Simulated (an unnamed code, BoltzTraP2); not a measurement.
# Strain and the band edges of LiBeH3 (invented, perovskite type)

Wanted: volume and shear deformation potentials of LiBeH3 (invented, perovskite type), with elastic constants from the same runs. The cell was relaxed beforehand at this level; its volume lies 37.9 % under that of the starting entry.

Main program and level: unnamed code; DFT PBEsol, scalar-relativistic, plane waves, PAW.

### Step 1. Starting point

The structure is cubic, space group Pm-3m (No. 221). The conventional cell has a = 3.156 Å, b = 3.156 Å, c = 3.156 Å, α = 90.00°, β = 90.00°, γ = 90.00°. Nearest to Li lie 12 H at 2.23 Å. Nearest to Be lie 6 H at 1.58 Å. Nearest to H lie 2 Be at 1.58 Å. Farther neighbours are not listed.

### Step 2. Tighter thresholds

The runs that follow take small differences, which need a base closer to rest than an ordinary relaxation gives.

input.yaml reads:

```yaml
crystal:
  lattice:
    - [3.1561177112, 0.0, 0.0]
    - [0.0, 3.1561177112, 0.0]
    - [0.0, 0.0, 3.1561177112]
  atoms:
    - { symbol: Li, position: [0.0, 0.0, 0.0] }
    - { symbol: Be, position: [0.5, 0.5, 0.5] }
    - { symbol: H, position: [0.5, 0.5, 0.0] }
    - { symbol: H, position: [0.5, 0.0, 0.5] }
    - { symbol: H, position: [0.0, 0.5, 0.5] }
kpoints:
  mp_grid: { grid: [8, 8, 8] }
hamiltonian:
  xc: pbesol
scf:
  occupations: { method: fixed }
output:
  forces: true
  stress: true
  eigenvalues: true
relax:
  adjacent_minimum: "off"
  f_tol: 0.001
  max_steps: 60
  cell: { stress_tol: 0.01 }
```

The run is started by

```console
$ dft run input.yaml --threads 4 --pin off --max-ram 9216MiB --backend cpu --events-out ev --progress --plain --runs-dir out
```

Numbers of over 12 decimals in the logs are rounded to 6 here.

The log of the run:

```text
Engine: dft, x86_64-unknown-linux-gnu
Pseudopotentials: kind: paw
Pseudopotential: Li, paw, valence charge 3, recommended cutoff 420 eV (normal), Li.paw
Pseudopotential: Be, paw, valence charge 2, recommended cutoff 420 eV (normal), Be.paw
Pseudopotential: H, paw, valence charge 1, recommended cutoff 420 eV (normal), H.paw
Functional definition: PBEsol
  exchange = pbesol_x
[...]
cell:  # Å, volume = 31.4383 Å³
    - [3.1561177112, 0.0, 0.0]
    - [0.0, 3.1561177112, 0.0]
    - [0.0, 0.0, 3.1561177112]
  atoms:
    - { symbol: Li, position: [0.0, 0.0, 0.0] }
    - { symbol: Be, position: [0.5, 0.5, 0.5] }
    - { symbol: H, position: [0.5, 0.5, 0.0] }
    - { symbol: H, position: [0.5, 0.0, 0.5] }
    - { symbol: H, position: [0.0, 0.5, 0.5] }
[key lines of the parts left out:]
SCF converged after 4 iterations
Free energy (F): -340.942738 eV
Fermi energy:    4.344854 eV
P = ⅓ Tr σ = -0.0021 GPa (-0.021 kbar)
```

The job ended after 0.84 s (4 threads of Intel Xeon Platinum 8259CL at 2.50GHz (Skylake/Cascade Lake), shared host; peak memory 0.35 GiB).

Little changed from the start: no atom moved by 0.005 Å and no cell edge by 0.1 %.

This step gave:

| Property | Result |
| --- | --- |
| free energy | -340.9427 eV |
| pressure | -0.002051 GPa |
| energy per atom | -68.1885 eV |
| volume per atom | 6.288 Å³ |
| VBM k | 0, 0, -0.5 |
| CBM k | -0.5, -0.5, -0.5 |
| gap on the ground-state mesh | 1.152 eV |
| direct gap on the ground-state mesh | 3.072 eV |

### Step 3. Curvature at the band edges

Central differences along 13 directions give the curvature at each extremum. Two step lengths are used, which the caption names.

input.yaml, the sections that differ from step 2:

```yaml
scf:
  occupations: { method: gaussian, width: 0.01 }
  n_extra_bands: 11
output:
  eigenvalues: true
  eigenstates:
    kpoints:
      - [-0.5, -0.5, -0.5]
      - [-0.495981506, -0.5, -0.5]
      - [-0.5, -0.495981506, -0.5]
      - [-0.5, -0.5, -0.495981506]
      - [-0.497158496, -0.497158496, -0.5]
      - [-0.497158496, -0.502841504, -0.5]
      - [-0.497158496, -0.5, -0.497158496]
      - [-0.497158496, -0.5, -0.502841504]
      [... 98 more points cut here ...]
checkpoint:
  read: start.run
  write: ck
  compress: false
  write_wavefunctions: false
  write_every: 100000
# crystal, kpoints, hamiltonian: as in step 2
# relax: removed
```

The log of the run:

```text
Warning: checkpoint.read: basis.xc_grid differs: saved 2, current 1 (points along each axis for each point of the dense box; where the key is left out runs that use forces, runs that use the stress, dielectric runs by a finite field, finite-displacement phonons, runs of phonons.displacement_patterns under a GGA or a meta-GGA, phonons by method: dfpt, dielectric runs by the response, runs on support functions, runs on [...]
[...]
Fermi energy:    4.921010 eV
[...]
--- Band table (eV; the first three rows and the last of 35) ---
  k-point 0: bands = [-42.3578, -6.7923, 3.5584, 3.5584, 6.6302, 6.6302, 6.6302, 14.5186, ... 7 higher]
  k-point 1: bands = [-42.3570, -6.6229, 2.0275, 3.6596, 6.8244, 6.8244, 8.3463, 14.6615, ... 7 higher]
  k-point 2: bands = [-42.3552, -6.1212, -0.1280, 3.9210, 7.3802, 7.3802, 10.7788, 15.1394, ... 7 higher]
  k-point 34: bands = [-42.3430, -0.8884, -0.8884, -0.8884, 5.4971, 6.1707, 6.1707, 6.1707, ... 7 higher]
[key lines of the parts left out:]
SCF converged after 2 iterations
Free energy (F): -340.942732 eV
```

It took 0.9 s on 4 threads; peak memory 0.33 GiB.

Numbers from this step:

* gap: 1.152 eV
* least direct gap at the extrema: 4.298 eV

Principal masses from central differences at 0.008 and 0.03 1/Å; none where several bands meet, where no mass tensor could be fitted or where the gap at the point is too small for a parabola. Band extrema:

| band | point | k1 | k2 | k3 | valleys in the zone | degeneracy | E - E_VBM (eV) | direct gap there (eV) | m1 (m_e) | m2 (m_e) | m3 (m_e) | DOS mass of one valley (m_e) | conductivity mass (m_e) | non-parabolicity (1/eV) |
| --- | --- | --- | --- | --- | --- | --- | --- | --- | --- | --- | --- | --- | --- | --- |
| conduction | R | -0.5 | -0.5 | -0.5 | 1 | 1 | 1.152 | 6.386 | 0.553 | 0.553 | 0.553 | 0.553 | 0.553 | - |
| valence | X | 0 | 0 | -0.5 | 3 | 1 | 0 | 4.298 | 0.19 | 0.19 | 1.65 | 0.391 | 0.27 | - |

The refined gap is 1.152 eV, within a few meV of the value on the ground-state mesh.

### Step 4. Strained cell: uniform, +0.5 %

Uniform scaling of the cell gives the volume potentials and the stiffness against it.

The cell differs from the one that the last finished run ended in (a 3.156 → 3.172 Å, b 3.156 → 3.172 Å, c 3.156 → 3.172 Å).

input.yaml reads:

```yaml
crystal:
  lattice:
    - [3.1718982998, 0.0, 0.0]
    - [0.0, 3.1718982998, 0.0]
    - [0.0, 0.0, 3.1718982998]
  atoms:
    - { symbol: Li, position: [0.0, 0.0, 0.0] }
    - { symbol: Be, position: [0.5, 0.5, 0.5] }
    - { symbol: H, position: [0.5, 0.5, 0.0] }
    - { symbol: H, position: [0.5, 0.0, 0.5] }
    - { symbol: H, position: [0.0, 0.5, 0.5] }
kpoints:
  mp_grid: { grid: [8, 8, 8] }
hamiltonian:
  xc: pbesol
scf:
  occupations: { method: gaussian, width: 0.01 }
  n_extra_bands: 7
output:
  forces: true
  stress: true
  eigenvalues: true
  eigenstates:
    kpoints: [[0.5, 0.5, 0.5], [0.0, 0.0, 0.5], [0.0, 0.5, 0.0], [0.5, 0.0, 0.0]]
  write_potential: true
  volumetric_format: npy
```

The log of the run:

```text
[...]
Crystal: 5 atoms, lattice volume = 31.912 Å³
Basis set: ecut = 420 eV, 619 PW (Γ), exchange–correlation on 48×48×48 points (8 copies of the dense FFT grid, shifted against one another)
Bands: 11, of which v1, the nominal top of the filled ones, is band 4 counted from 1 (3 counted from 0)
Symmetry: 48 space group operations
[...]
k-points: 35 of 512
[...]
--- Band table (eV; the first three rows and the last of 35) ---
  k-point 0: bands = [-42.4677, -6.8008, 3.4477, 3.4477, 6.5167, 6.5167, 6.5167, 14.2595, ... 3 higher]
  k-point 1: bands = [-42.4670, -6.6326, 1.9405, 3.5469, 6.7085, 6.7085, 8.2026, 14.4072, ... 3 higher]
  k-point 2: bands = [-42.4652, -6.1348, -0.1910, 3.8034, 7.2572, 7.2572, 10.5926, 14.9433, ... 3 higher]
  k-point 34: bands = [-42.4538, -0.9477, -0.9477, -0.9477, 5.3314, 6.0793, 6.0793, 6.0793, ... 3 higher]
[key lines of the parts left out:]
SCF converged after 6 iterations
Free energy (F): -340.941338 eV
Fermi energy:    4.775505 eV
P = ⅓ Tr σ = -0.9487 GPa (-9.487 kbar)
```

Wall time 0.63 s (4 threads); peak memory 0.35 GiB.

From the run's Fermi level; bands 1 to 4 are filled. Levels at the listed points:

| k1 | k2 | k3 | band 2 (eV) | band 3 (eV) | band 4 (eV) | band 5 (eV) | band 6 (eV) | band 7 (eV) |
| --- | --- | --- | --- | --- | --- | --- | --- | --- |
| 0.5 | 0.5 | 0.5 | -5.723 | -5.723 | -5.723 | 0.5558 | 1.304 | 1.304 |
| 0 | 0 | 0.5 | -9.501 | -7.776 | -0.5559 | 3.726 | 3.726 | 7.553 |
| 0 | 0.5 | 0 | -9.501 | -7.776 | -0.5559 | 3.726 | 3.726 | 7.553 |
| 0.5 | 0 | 0 | -9.501 | -7.776 | -0.5559 | 3.726 | 3.726 | 7.553 |

The pressure is -0.95 GPa.

The run ends at a pressure of -0.95 GPa.

### Step 5. Strained cell: uniform, -0.5 %

The opposite sign, so that central differences cancel the even orders.

The cell differs from the one that the last finished run ended in (a 3.172 → 3.140 Å, b 3.172 → 3.140 Å, c 3.172 → 3.140 Å).

Edit input.yaml of step 4 so:

```diff
@@ -2,5 +2,5 @@
   lattice:
-    - [3.1718982998, 0.0, 0.0]
-    - [0.0, 3.1718982998, 0.0]
-    - [0.0, 0.0, 3.1718982998]
+    - [3.1403371226, 0.0, 0.0]
+    - [0.0, 3.1403371226, 0.0]
+    - [0.0, 0.0, 3.1403371226]
   atoms:
```

The log of the run:

```text
[...]
Crystal: 5 atoms, lattice volume = 30.969 Å³
Basis set: ecut = 420 eV, 619 PW (Γ), exchange–correlation on 48×48×48 points (8 copies of the dense FFT grid, shifted against one another)
Bands: 11, of which v1, the nominal top of the filled ones, is band 4 counted from 1 (3 counted from 0)
Symmetry: 48 space group operations
[...]
k-points: 35 of 512
[...]
--- Band table (eV; the first three rows and the last of 35) ---
  k-point 0: bands = [-42.2467, -6.7830, 3.6711, 3.6711, 6.7456, 6.7456, 6.7456, 14.7825, ... 3 higher]
  k-point 1: bands = [-42.2458, -6.6123, 2.1163, 3.7741, 6.9422, 6.9422, 8.4925, 14.9205, ... 3 higher]
  k-point 2: bands = [-42.2439, -6.1067, -0.0637, 4.0408, 7.5052, 7.5052, 10.9680, 15.3389, ... 3 higher]
  k-point 34: bands = [-42.2309, -0.8278, -0.8278, -0.8278, 5.6662, 6.2634, 6.2634, 6.2634, ... 3 higher]
[key lines of the parts left out:]
SCF converged after 6 iterations
Free energy (F): -340.941291 eV
Fermi energy:    5.069377 eV
P = ⅓ Tr σ = 0.9977 GPa (9.977 kbar)
```

The job ended after 0.59 s (4 threads; peak memory 0.34 GiB; 1.5 s of CPU time).

From the run's Fermi level; bands 1 to 4 are filled. Levels at the listed points:

| k1 | k2 | k3 | band 2 (eV) | band 3 (eV) | band 4 (eV) | band 5 (eV) | band 6 (eV) | band 7 (eV) |
| --- | --- | --- | --- | --- | --- | --- | --- | --- |
| 0.5 | 0.5 | 0.5 | -5.897 | -5.897 | -5.897 | 0.5968 | 1.194 | 1.194 |
| 0 | 0 | 0.5 | -9.74 | -8.002 | -0.5969 | 3.718 | 3.718 | 7.58 |
| 0 | 0.5 | 0 | -9.74 | -8.002 | -0.5969 | 3.718 | 3.718 | 7.58 |
| 0.5 | 0 | 0 | -9.74 | -8.002 | -0.5969 | 3.718 | 3.718 | 7.58 |

The pressure is 1.00 GPa.

For the gap on the ground-state mesh, step 3 gave 1.15 eV; this run, with strain -0.005 and type uniform, gives 1.19 eV.

### Step 6. Strained cell: along z, +0.5 %

A stretch along z lowers the symmetry: it can split degenerate edges and shift valleys on the z axis against those on x and y.

The cell differs from the one that the last finished run ended in (a 3.140 → 3.156 Å, b 3.140 → 3.156 Å, c 3.140 → 3.172 Å).

Edit input.yaml of step 5 so:

```diff
@@ -2,5 +2,5 @@
   lattice:
-    - [3.1403371226, 0.0, 0.0]
-    - [0.0, 3.1403371226, 0.0]
-    - [0.0, 0.0, 3.1403371226]
+    - [3.1561177112, 0.0, 0.0]
+    - [0.0, 3.1561177112, 0.0]
+    - [0.0, 0.0, 3.1718982998]
   atoms:
```

The log of the run:

```text
[...]
Crystal: 5 atoms, lattice volume = 31.596 Å³
Basis set: ecut = 420 eV, 619 PW (Γ), exchange–correlation on 48×48×48 points (8 copies of the dense FFT grid, shifted against one another)
Bands: 11, of which v1, the nominal top of the filled ones, is band 4 counted from 1 (3 counted from 0)
Symmetry: 16 space group operations
[...]
k-points: 75 of 512
[...]
--- Band table (eV; the first three rows and the last of 75) ---
  k-point 0: bands = [-42.3944, -6.7952, 3.4945, 3.5479, 6.5223, 6.6274, 6.6274, 14.4324, ... 3 higher]
  k-point 1: bands = [-42.3937, -6.6275, 1.9683, 3.6468, 6.8190, 6.8190, 8.2410, 14.5690, ... 3 higher]
  k-point 2: bands = [-42.3920, -6.1311, -0.1720, 3.9020, 7.3669, 7.3669, 10.6918, 15.0694, ... 3 higher]
  k-point 74: bands = [-42.3800, -0.9204, -0.9204, -0.8839, 5.4418, 6.1355, 6.1355, 6.1495, ... 3 higher]
[key lines of the parts left out:]
SCF converged after 6 iterations
Free energy (F): -340.942483 eV
Fermi energy:    4.878370 eV
P = ⅓ Tr σ = -0.3211 GPa (-3.211 kbar)
```

Elapsed: 0.8 s, on 4 threads; peak memory 0.37 GiB.

From the run's Fermi level; bands 1 to 4 are filled. Levels at the listed points:

| k1 | k2 | k3 | band 2 (eV) | band 3 (eV) | band 4 (eV) | band 5 (eV) | band 6 (eV) | band 7 (eV) |
| --- | --- | --- | --- | --- | --- | --- | --- | --- |
| 0.5 | 0.5 | 0.5 | -5.799 | -5.799 | -5.762 | 0.5634 | 1.257 | 1.257 |
| 0 | 0 | 0.5 | -9.611 | -7.855 | -0.5634 | 3.728 | 3.728 | 7.575 |
| 0 | 0.5 | 0 | -9.574 | -7.858 | -0.5819 | 3.667 | 3.756 | 7.485 |
| 0.5 | 0 | 0 | -9.574 | -7.858 | -0.5819 | 3.667 | 3.756 | 7.485 |

At this level the gap is 1.13 eV on the k-mesh of the self-consistent run, which can miss the band edges.

### Step 7. Strained cell: along z, -0.5 %

The same strain reversed: the difference of the two runs gives the linear term.

The cell differs from the one that the last finished run ended in (c 3.172 → 3.140 Å).

Edit input.yaml of step 6 so:

```diff
@@ -4,3 +4,3 @@
     - [0.0, 3.1561177112, 0.0]
-    - [0.0, 0.0, 3.1718982998]
+    - [0.0, 0.0, 3.1403371226]
   atoms:
```

The log of the run:

```text
[...]
Crystal: 5 atoms, lattice volume = 31.281 Å³
Basis set: ecut = 420 eV, 619 PW (Γ), exchange–correlation on 48×48×48 points (8 copies of the dense FFT grid, shifted against one another)
Bands: 11, of which v1, the nominal top of the filled ones, is band 4 counted from 1 (3 counted from 0)
Symmetry: 16 space group operations
[...]
k-points: 75 of 512
[...]
--- Band table (eV; the first three rows and the last of 75) ---
  k-point 0: bands = [-42.3208, -6.7893, 3.5690, 3.6223, 6.6330, 6.6330, 6.7400, 14.6067, ... 3 higher]
  k-point 1: bands = [-42.3200, -6.6181, 2.0874, 3.6725, 6.8298, 6.8298, 8.4526, 14.7562, ... 3 higher]
  k-point 2: bands = [-42.3180, -6.1112, -0.0836, 3.9401, 7.3937, 7.3937, 10.8655, 15.2104, ... 3 higher]
  k-point 74: bands = [-42.3056, -0.8930, -0.8559, -0.8559, 5.5534, 6.1921, 6.2062, 6.2062, ... 3 higher]
[key lines of the parts left out:]
SCF converged after 6 iterations
Free energy (F): -340.942455 eV
Fermi energy:    4.973128 eV
P = ⅓ Tr σ = 0.3272 GPa (3.272 kbar)
```

It took 0.82 s on 4 threads; peak memory 0.36 GiB.

From the run's Fermi level; bands 1 to 4 are filled. Levels at the listed points:

| k1 | k2 | k3 | band 2 (eV) | band 3 (eV) | band 4 (eV) | band 5 (eV) | band 6 (eV) | band 7 (eV) |
| --- | --- | --- | --- | --- | --- | --- | --- | --- |
| 0.5 | 0.5 | 0.5 | -5.866 | -5.829 | -5.829 | 0.5803 | 1.219 | 1.233 |
| 0 | 0 | 0.5 | -9.637 | -7.931 | -0.5979 | 3.707 | 3.707 | 7.551 |
| 0 | 0.5 | 0 | -9.675 | -7.928 | -0.5803 | 3.678 | 3.769 | 7.514 |
| 0.5 | 0 | 0 | -9.675 | -7.928 | -0.5803 | 3.678 | 3.769 | 7.514 |

The run ends at a pressure of 0.33 GPa.

### Step 8. Strained cell: shear along [111], +0.5 %

A shear along [111] gives the trigonal potential and C44.

The cell differs from the one that the last finished run ended in (c 3.140 → 3.156 Å, α 90.0 → 89.4°, β 90.0 → 89.4°, γ 90.0 → 89.4°).

Edit input.yaml of step 7 so:

```diff
@@ -2,5 +2,5 @@
   lattice:
-    - [3.1561177112, 0.0, 0.0]
-    - [0.0, 3.1561177112, 0.0]
-    - [0.0, 0.0, 3.1403371226]
+    - [3.1561177112, 0.0157805886, 0.0157805886]
+    - [0.0157805886, 3.1561177112, 0.0157805886]
+    - [0.0157805886, 0.0157805886, 3.1561177112]
   atoms:
```

The log of the run:

```text
[...]
Crystal: 5 atoms, lattice volume = 31.436 Å³
Basis set: ecut = 420 eV, 619 PW (Γ), exchange–correlation on 48×48×48 points (8 copies of the dense FFT grid, shifted against one another)
Bands: 11, of which v1, the nominal top of the filled ones, is band 4 counted from 1 (3 counted from 0)
Symmetry: 12 space group operations
[...]
k-points: 65 of 512
[...]
--- Band table (eV; the first three rows and the last of 65) ---
  k-point 0: bands = [-42.3565, -6.7922, 3.5598, 3.5598, 6.6027, 6.6027, 6.6892, 14.5204, ... 3 higher]
  k-point 1: bands = [-42.3558, -6.6227, 2.0287, 3.6607, 6.7976, 6.8522, 8.3495, 14.6632, ... 3 higher]
  k-point 2: bands = [-42.3539, -6.1210, -0.1271, 3.9214, 7.3557, 7.4059, 10.7821, 15.1008, ... 3 higher]
  k-point 64: bands = [-42.3417, -1.0027, -0.8300, -0.8300, 5.4662, 6.1097, 6.2193, 6.2193, ... 3 higher]
[key lines of the parts left out:]
SCF converged after 6 iterations
Free energy (F): -340.940985 eV
Fermi energy:    4.905340 eV
P = ⅓ Tr σ = 0.0075 GPa (0.075 kbar)
```

Elapsed: 0.78 s, on 4 threads; peak memory 0.34 GiB.

(Continued in part 2 of 2.)

[Launcher and loader lines and one remark on files are left out of these logs.]

[Logs are printed without paths, hosts, clocks, repeated set-up lines and the standing remarks that a program may print on its own settings, such as how far it seeks lower states.]

[Hosts, paths, dates, database ids (printed as entryN), source tags and the programs' standing remarks are cut or masked in the printed files.]
